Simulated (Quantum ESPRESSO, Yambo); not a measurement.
# ZrS2 (1T monolayer): G0W0 with and without spin-orbit coupling, part 2 of 2

Wanted: the effect of spin-orbit coupling on the quasiparticle gap of ZrS2 (1T monolayer).

Quantum ESPRESSO 7.5 and Yambo 5.3.0; PBE and many-body steps on it, plane waves. Known limits of the many-body steps: not at the basis limit; no spin-orbit coupling in some runs.

So far. Step 4 (Scalar-relativistic): The gap on the mesh goes from 1.20 eV to 2.68 eV, a correction of +1.49 eV. Step 5 (Empty states on the mesh, 6×6×1 mesh, 320 bands): On this mesh the gap is 1.153 eV.

**6. Conversion and set-up**

This step: Yambo 5.3.0; conversion and set-up on PBE with spin-orbit coupling, plane waves, norm-conserving pseudopotentials.

Launch:

```
$ (cd o/x.save; p2y > p2y.log; mv SAVE ../..); yambo > setup.log
```

What it wrote:

```text
 Yambo, version 5.3.0

 [02] CORE Variables Setup
 =========================

  [02.01] Unit cells
  ==================

  Cell kind             :  HCP
  Atoms in the cell     :  Zr  S
  number of Zr atoms    :  1
  number of S  atoms    :  2

  List of atomic masses
  Mass of Zr    :  91.22400
  Mass of S     :  32.06000

  List of atomic coordinates    : [cc]
  Zr1       :   0.00000   0.00000  15.11781  order 1
  S1       : -0.15927E-09   4.0212       17.855      order 2
  S2       :   3.48246   2.01060  12.38053  order 3

[...]
BZ  Q-points                                      :   36

 K/Q-points units:
 rlu = crystal or reduced units; cc = cartesian coordinates; iku = interal k-units

 Q [1]          [rlu]:  0.000000  0.000000  0.000000
 Q [2]          [rlu]:  0.29960E-16  0.16667       0.0000
 Q [3]          [rlu]:  0.59919E-16  0.33333       0.0000
 Q [4]          [rlu]: -0.89879E-16 -0.50000       0.0000
 Q [5]          [rlu]:  0.166667  0.166667  0.000000
 Q [6]          [rlu]:  0.166667  0.333333  0.000000
 Q [7]          [rlu]:  0.333333  0.333333  0.000000

  [03.01] X indexes
  =================

   [03.01.01] Sigma indexes
   ========================

 [06] Game Over & Game summary
```

**7. With spin-orbit coupling**

This step: G0W0 on PBE with spin-orbit coupling, plane waves, norm-conserving pseudopotentials.

The input, gw3.in:

```
HF_and_locXC
gw0
dyson
ppa
em1d
rim_cut
rim_w
RandQpts= 3000000
RandGvec= 100 RL
CUTGeo= "slab z"
RandGvecW= 9 RL
EXXRLvcs= 58 Ry
VXCRLvcs= 232 Ry
Chimod= "HARTREE"
% BndsRnXp
 1 | 320 |
%
NGsBlkXp= 10.5 Ry
% LongDrXp
 1 | 1 | 0 |
%
% GbndRnge
 1 | 320 |
%
DysSolver= "n"
ExtendOut
PPAPntXp= 27.21138 eV
% QPkrange
 1 | 1 | 21 | 28 |
 4 | 4 | 21 | 28 |
%
```

Launch:

```
$ OMP_NUM_THREADS=1 mpirun -n 8 yambo -F gw3.in -J gw3 -C gw3 > gw3.log
```

What it wrote:

```text
 Yambo, version 5.3.0

 [02] CORE Variables Setup
 =========================

  [... cell, symmetries and grids as in the set-up ...]

  [02.05] Energies & Occupations
  ==============================

  [X] === General ===
  [X] Electronic Temperature                        :  0.000000  0.000000 [eV K]
  [X] Bosonic    Temperature                        :  0.000000  0.000000 [eV K]
  [X] Finite Temperature mode                       : no
  [X] El. density                                   :  0.12750E+24 [cm-3]
  [X] Fermi Level                                   : -1.557894 [eV]

  [X] === Gaps and Widths ===
  [X] Conduction Band Min                           :  1.153350 [eV]
  [X] Valence Band Max                              :  0.000000 [eV]
  [X] Filled Bands                                  :  24
  [X] Empty Bands                                   :    25   320
  [X] Direct Gap                                    :  1.643407 [eV]
  [X] Direct Gap localized at k                     :  1
  [X] Indirect Gap                                  :  1.153350 [eV]
  [X] Indirect Gap between kpts                     :   1   4
  [X] Last valence band width                       :  1.554457 [eV]
  [X] 1st conduction band width                     :  1.187776 [eV]

 [03] Transferred momenta grid and indexing
 ==========================================

 IBZ Q-points                                      :   7
 BZ  Q-points                                      :   36

 K/Q-points units:
 rlu = crystal or reduced units; cc = cartesian coordinates; iku = interal k-units

 Q [1]          [rlu]:  0.000000  0.000000  0.000000
 Q [2]          [rlu]:  0.29960E-16  0.16667       0.0000
 Q [3]          [rlu]:  0.59919E-16  0.33333       0.0000
[...]
RL volume               :  0.195280 [a.u.]
  Integrated volume       :  0.195273 [a.u.]

  [09.03] RIM integrals
  =====================

  Comparison between head Wc = W - v averages: < Wc > [au] RIM-W/RIM

   < -Wc [Q = 1] > 0.331439E-1 0.419701E-4 * < -Wc [Q = 2] > 0.004785 0.004601
   < -Wc [Q = 3] > 0.863717E-3 0.846591E-3 * < -Wc [Q = 4] > 0.296224E-3 0.293213E-3
   < -Wc [Q = 5] > 0.001255 0.001225 * < -Wc [Q = 6] > 0.415577E-3 0.410763E-3
   < -Wc [Q = 7] > 0.200225E-3 0.198815E-3

  Comparison between head Wc = W - v averages: < Wc > [au] RIM-W/RIM

   < -Wc [G = 1,G`=0] > 0.331439E-1 0.419701E-4 * < -Wc [G = 2,G`=0] >-0.002141 0.000000
   < -Wc [G = 3,G`=0] >-0.002141 0.000000 * < -Wc [G = 4,G`=0] > 0.496337E-4  0.00000
   < -Wc [G = 5,G`=0] > 0.496525E-4  0.00000 * < -Wc [G = 6,G`=0] > 0.116464E-3  0.00000
   < -Wc [G = 7,G`=0] > 0.116431E-3  0.00000 * < -Wc [G = 8,G`=0] >-0.329506E-4  0.00000
   < -Wc [G = 9,G`=0] >-0.329451E-4  0.00000

 [10] G0W0 (W PPA)
 =================

 [  GW  ] Bands range     :     1   320
 [GW/PPA] G damping       :  0.100000 [eV]

 QP @ state[ 1 ] K range:  1  1
 QP @ state[ 1 ] b range:  21  28
 QP @ state[ 2 ] K range:   4   4
 QP @ state[ 2 ] b range:  21  28

  Sc/G bands                                       :     1   320
  Sc/G damping                                     :  0.100000 ev
  Sc bands terminator                              : no
  Sx RL components                                 :   9583

  QP @ state[ 1 ] K range                          :  1  1
  QP @ state[ 1 ] b range                          :  21  28
  QP @ state[ 2 ] K range                          :   4   4
  QP @ state[ 2 ] b range                          :  21  28
  GF energies kind                                 : Perdew, Burke & Ernzerhof(X)+Perdew, Burke & Ernzerhof(C)
  GF WF`s kind                                     : Perdew, Burke & Ernzerhof(X)+Perdew, Burke & Ernzerhof(C)
  Xs energies kind                                 : Perdew, Burke & Ernzerhof(X)+Perdew, Burke & Ernzerhof(C)
  Xs WF`s kind                                     : Perdew, Burke & Ernzerhof(X)+Perdew, Burke & Ernzerhof(C)

 [14] Game Over & Game summary
```

Numbers from this step:

| Property | Result |
| --- | --- |
| G0W0 gap on the points computed | 2.639 eV |
| starting gap on the mesh | 1.153 eV |
| k of the valence top | 0, 0, 0 |
| k of the conduction bottom | 0, -0.5, 0 |
| least direct G0W0 gap on the computed points | 3.321 eV |
| Z at the valence top | 0.7445 |
| Z at the conduction bottom | 0.7559 |

Against G0W0 in Yambo (6×6×1 mesh, 160 bands, screening to 142.9 eV, Godby-Needs plasmon pole), the gap moves by −0.046 eV.

**8. The runs together**

```
                     run   mesh  bands  screening cutoff (eV)  DFT gap (eV)  gap on the mesh (eV)  direct (eV)
     scalar-relativistic  6×6×1    160                  142.9         1.195                 2.685        3.370
with spin-orbit coupling  6×6×1    320                  142.9         1.153                 2.639        3.321
```

**9. Outcome**

| Property | Result |
| --- | --- |
| scalar-relativistic | 2.685 eV |
| with spin-orbit coupling | 2.639 eV |
| known limits | not at the basis limit; no spin-orbit coupling in some runs |

**Reading.** With spin-orbit coupling: −0.046 eV against scalar-relativistic, −0.042 eV of it in the start. Bands and cutoff are finite, so the gap is not at the basis limit. The miss can reach some tenths of an eV and take either sign; the mesh is an error of its own. In the G0W0 runs levels were corrected at 2 k points alone, so a gap called «on the mesh» is the least over those, and an edge elsewhere would be missed.

[Paths, hosts, dates, memory and timing lines, banners, echoed tables and standing remarks are left out of the program output.]

[Logs are printed without paths, hosts, clocks, repeated set-up lines and the standing remarks that a program may print on its own settings, such as how far it seeks lower states.]

[Runs of the session that timed out or met a known fault of the program may be left out.]

[Hosts, paths, dates, database ids (printed as entryN), source tags and the programs' standing remarks are cut or masked in the printed files.]
